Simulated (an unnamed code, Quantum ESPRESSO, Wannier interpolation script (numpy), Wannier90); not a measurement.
# Do two codes agree on the Hall response of 2H MnI2 monolayer?, part 2 of 2

Aim: run one cell of 2H MnI2 monolayer through two programs and see how far the Hall conductivities agree, and at what cost.

unnamed code, and Quantum ESPRESSO with Wannier90; PBE, plane waves, spinors with spin–orbit coupling; Wannier interpolation.

So far. Step 7 (Berry-phase sums): On the meshes from coarse to fine the spin Hall component z:xy at 100 K reads -0.010, -0.010 and -0.010 (hbar/e) e²/h. The value is small. Step 8 (The state with spin–orbit coupling, Quantum ESPRESSO): The run ends ferromagnetic, in the typed pattern.

## Step 11: Wannier90

The subspace is chosen for smoothness across the zone with the frozen states kept; with no localisation steps the functions are the projections of the trial orbitals on that subspace.

File w.win:

```
num_wann = 28
num_bands = 94
exclude_bands = 1-8
dis_win_max = 15.96
dis_froz_max = 2.26
dis_num_iter = 100
dis_conv_tol = 1e-7
dis_mix_ratio = 0.8
num_iter = 0
conv_tol = 1e-6
conv_window = 4
num_print_cycles = 50
guiding_centres = true
spinors = true
spn_formatted = true
write_u_matrices = true
begin projections
f=0.000000,-0.000000,0.500000:s;d
f=0.333333,0.666667,0.609683:s;p
f=0.333333,0.666667,0.390317:s;p
end projections
begin unit_cell_cart
ang
 4.03304823 0.00000000 0.00000000
 -2.01652411 3.49272222 0.00000000
 0.00000000 0.00000000 16.60000000
end unit_cell_cart
begin atoms_frac
Mn 0.00000000 -0.00000000 0.50000000
I 0.33333333 0.66666667 0.60968261
I 0.33333333 0.66666667 0.39031739
end atoms_frac
mp_grid = 4 4 1
begin kpoints
 0.0000000000 0.0000000000 0.0000000000
 0.0000000000 0.2500000000 0.0000000000
 0.0000000000 0.5000000000 0.0000000000
 ... (the rest of the uniform mesh)
end kpoints
```

Launch:

```console
> OMP_NUM_THREADS=1 mpirun -n 4 wannier90.x w > wannier90.out
```

Read from the output:

* gauge-invariant spread: 33.43 Å²
* diagonal spread: 0.1923 Å²
* off-diagonal spread: 11.92 Å²
* total spread: 45.55 Å²

Interpolated by postw90 (geninterp) along a path through the zone, the model misses the run's bands near the Fermi energy by 12 meV r.m.s. (60 meV at most).

## Step 12: Sums over the zone

The same sums are made on Wannier90's model.

A script takes Wannier90's subspace and gauge as they are, with no iterations of its own, and reads the exact spin matrices. Pairs of states closer than 0.02 eV are damped in the spin and orbital sums (the key broadening serves the optics alone). Meshes are rounded to multiples of the Wannier mesh, and the results are averaged over the point group, which imposes its zeros and equalities. The cell holds 16.6 Å along the normal, vacuum included. Logs give S/cm of that cell; tables and results give the sheet's conductance, and components with a current or field along the normal have no meaning. The axis is that of the majority spin, which the programs print as a positive magnetization.

File berry.in:

```
seed = w
model = wannier90
reduce_mesh = true
fermi_energy = -0.28194
temperature = 100
threads = 4
moments = 0.000 -0.000 4.467  -0.000 0.000 0.109  0.000 -0.000 0.109
meshes = 48 48 1  100 100 1  148 148 1
outer_window = -14.01 15.96
frozen_window = -14.01 2.26
broadening = 0.2
plane = -0.5 -0.5 -0.0  1 0 0  0 1 0
plane_points = 61
filled_bands = 21
```

Launch:

```console
> python berry.py berry.in
```

It took 5.4 s on 4 threads; peak memory 0.14 GiB; 13 s of CPU time.

The model follows the run's bands within 1.95 eV of the Fermi energy to 12 meV r.m.s. and 60 meV at worst, inside the 50 and 400 meV that were set as limits.

On the meshes from coarse to fine the Hall conductance at 100 K reads 0.000, 0.000 and 0.000 e²/h. The value is small.

On the meshes from coarse to fine the spin Hall component z:xy at 100 K reads -0.010, -0.010 and -0.010 (hbar/e) e²/h. The value is small.

The flow of the hybrid Wannier centres of the lowest 21 bands gives Chern number 0.

## Step 13: The two chains compared

Potentials: norm-conserving in the unnamed code, norm-conserving in Quantum ESPRESSO (PseudoDojo in both, but not the same files for I). Cutoffs 1040 and 1115.7 eV, self-consistent meshes 6×6×1 and 6×6×1, smearing 0.05 and 0.05 eV.

| quantity | unnamed code | Quantum ESPRESSO |
| --- | --- | --- |
| Hall conductivity, xy (e²/h) | -0.001 | 0 |
| Nernst conductivity, xy (nA/K) | 0 | 0 |
| spin Hall conductivity ((hbar/e) e²/h) | -0.01 | -0.01 |
| miss along the path near the Fermi energy, r.m.s. (eV) | 0.01247 | 0.0118 |

The runs together. Anomalous Hall conductivity against shift of the Fermi energy, zero at the neutral filling:

| shift of the Fermi energy (eV) | unnamed code (e²/h) | Quantum ESPRESSO (e²/h) |
| --- | --- | --- |
| -1.50 | -0.515 | -0.608 |
| -1.40 | -0.686 | -0.789 |
| -1.35 | -0.785 | -0.86 |
| -1.25 | -0.816 | -0.821 |
| -1.20 | -0.692 | -0.671 |
| -1.10 | -0.119 | 0.031 |
| -1.00 | 1.17 | 1.26 |
| -0.95 | -0.022 | -0.11 |
| -0.85 | -0.555 | -0.563 |
| -0.75 | -0.311 | -0.307 |
| -0.70 | -0.204 | -0.204 |
| -0.60 | -0.064 | -0.064 |
| -0.55 | -0.027 | -0.027 |
| -0.45 | -0.001 | 0 |
| -0.35 | -0.001 | 0 |
| -0.30 | -0.001 | 0 |
| -0.20 | -0.001 | 0 |
| -0.10 | -0.001 | 0 |
| -0.05 | -0.001 | 0 |
| 0.00 | -0.001 | 0 |
| 0.05 | -0.001 | 0 |
| 0.10 | -0.001 | 0 |
| 0.20 | -0.001 | 0 |
| 0.30 | -0.001 | 0 |
| 0.35 | -0.001 | 0 |
| 0.45 | -0.005 | -0.003 |
| 0.55 | -0.052 | -0.049 |
| 0.60 | -0.092 | -0.089 |
| 0.70 | -0.13 | -0.128 |
| 0.75 | -0.161 | -0.159 |
| 0.85 | -0.046 | -0.048 |
| 0.95 | 0 | 0 |
| 1.00 | 0 | 0 |
| 1.10 | 0 | 0 |
| 1.20 | 0.107 | 0.155 |
| 1.25 | 0.434 | 0.465 |
| 1.35 | 1.67 | 1.75 |
| 1.40 | 1.21 | 1.13 |
| 1.50 | 0.266 | 0.271 |

## Step 14: What came out

```yaml
hall_conductivity_xy_dft: -0.001 e²/h
hall_conductivity_xy_quantum_espresso: 0 e²/h
spin_hall_conductivity_dft: -0.01 (hbar/e) e²/h
spin_hall_conductivity_quantum_espresso: -0.01 (hbar/e) e²/h
index_from_the_hybrid_centres: Chern number 0
```

In words: At the Fermi energy the Hall values are small in both programs, -0.001 and 0. The flow of the hybrid Wannier centres of the lowest 21 bands gives Chern number 0. At the Fermi energy the spin Hall values are small in both programs, -0.01 and -0.01. Both models are summed by one script on like meshes, so this tests the states and the Wannier functions, not the sum. The spin operators differ too: projected for the unnamed code, exact for Quantum ESPRESSO. The self-consistent runs give net moments of 4.99 and 4.99 μB a cell. In the results only the spin Hall component with the spin along the moments is given; where spin–orbit splittings are small, it also hangs on the damping of close pairs (0.02 eV here). Only the intrinsic part is computed; wherever there are carriers, scattering adds side-jump and skew parts of either sign. The typed magnetic state was kept; it was not shown to be the lowest, and a real sample may order otherwise. Without a Hubbard U, semilocal functionals describe the d shells of such compounds poorly.

[Logs and program files are shortened in this print: banners, set-up blocks, solver, clock and traceback lines can be left out without a mark of their own.]

[Logs are printed without paths, hosts, clocks, repeated set-up lines and the standing remarks that a program may print on its own settings, such as how far it seeks lower states.]

[Hosts, paths, dates, database ids (printed as entryN), source tags and the programs' standing remarks are cut or masked in the printed files.]

[Where a cell is said to come from a database of computed structures, the database is the Materials Project.]

[Lattice constants of own cells that a recipe calls measured were typed without a cited source.]

[This study's Quantum ESPRESSO runs used version 7.5.]
